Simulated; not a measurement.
## SnTe2 monolayer (2H), mode at q = (0.333, 0.333, 0) of 24.3i cm⁻¹, pattern of space group no. 150: energy from the parent against largest atomic shift, fitted and tested on a withheld row

System: SnTe2 monolayer (2H), mode at q = (0.333, 0.333, 0) of 24.3i cm⁻¹, pattern of space group no. 150, 3 Sn and 6 Te in the cell. Cell as run: a = 6.437, b = 6.437, c = 32.577 Å, angles 90.0, 90.0, 60.0°, 9 atoms. From the study “What SnTe2 monolayer (2H) distorts into”.

Method: DFT PBEsol, scalar-relativistic, plane waves, PAW. Settings shared by all rows: cutoff 420 eV, Methfessel-Paxton occupations, smearing width 0.15 eV. Each path keeps the symmetry of its pattern, so a lower phase may lie along a pattern not tried. In a sheet or slab the interpolated bending branch near Γ is rough, since the rotational sum rule isn't imposed. An optical mode within 15 cm⁻¹ of zero is at the mercy of small errors in the force constants, and even its sign is uncertain. Spin-orbit coupling is left out, which can matter for the heavy elements here. A phonon run warned that its eigensolver left some bands unconverged in a pass. The starting cell was built on a prototype and not taken from a measurement.

Computed values, one withheld:

| largest atomic shift (Å) | energy from the parent (meV/atom) |
| --- | --- |
| 0 | 0.00 |
| 0.04 | -0.23 |
| 0.08 | -0.89 |
| 0.14 | -2.56 |
| 0.22 | -5.56 |
| 0.32 | ? |
| 0.45 | -6.14 |
| 0.6 | 16.24 |

Q: Choose a law, fit it, and give the withheld energy from the parent (largest atomic shift = 0.32 Å).

**Law.** Measured from the parent, where it is zero, the energy is expanded in even powers of the amplitude, as for a mode whose two signs are alike. In symbols, E = c2 u² + c4 u⁴ + c6 u⁶, with energy from the parent in meV/atom.

**Fit.** Least squares on 6 rows gives c2 = -143.301, c4 = 602.314 and c6 = -219.296.

| largest atomic shift (Å) | computed | fit | computed − fit |
| --- | --- | --- | --- |
| 0.04 | -0.23 | -0.228 | -0.002 |
| 0.08 | -0.89 | -0.893 | 0.003 |
| 0.14 | -2.56 | -2.579 | 0.019 |
| 0.22 | -5.56 | -5.550 | -0.010 |
| 0.45 | -6.14 | -6.141 | 0.001 |
| 0.6 | 16.24 | 16.240 | 0.000 |

The quadratic term is negative, so the parent is unstable along this mode; the fit's minimum lies at u = 0.358 Å, 8.93 meV/atom down.

**Prediction.** At largest atomic shift = 0.32 Å the law predicts -8.594 meV/atom. The computed value is -8.82 meV/atom, 0.226 below the prediction (2.6 % of it). The row lies between fitted rows, so this is an interpolation. The miss is 25 times the rms residual of the fit, 0.009.

Measured cost of this study's runs, whether or not they are used above (PBEsol, SnTe2, cutoff 420 eV), all on 8 threads of Arm Neoverse V2, shared host:

| run | atoms | k-mesh | q-mesh | runs | wall time |
| --- | --- | --- | --- | --- | --- |
| SCF | 3 | 6×6×1 | – | 1 | 1.2 s |
| cell relaxation | 3 | 6×6×1 | – | 1 | 17 s |
| cell relaxation | 3 | 15×15×1 | – | 3 | 18 to 87 s each |
| SCF | 3 | 15×15×1 | – | 1 | 15 s |
| DFPT phonons | 3 | 15×15×1 | – | 1 | 71 s |
| DFPT phonons | 3 | 15×15×1 | 3×3×1 | 1 | 4.6 min |
| SCF | 9 | 6×6×1 | – | 9 | 7.4 to 12 s each |

[Hosts, paths, dates, database ids (printed as entryN), source tags and the programs' standing remarks are cut or masked in the printed files.]
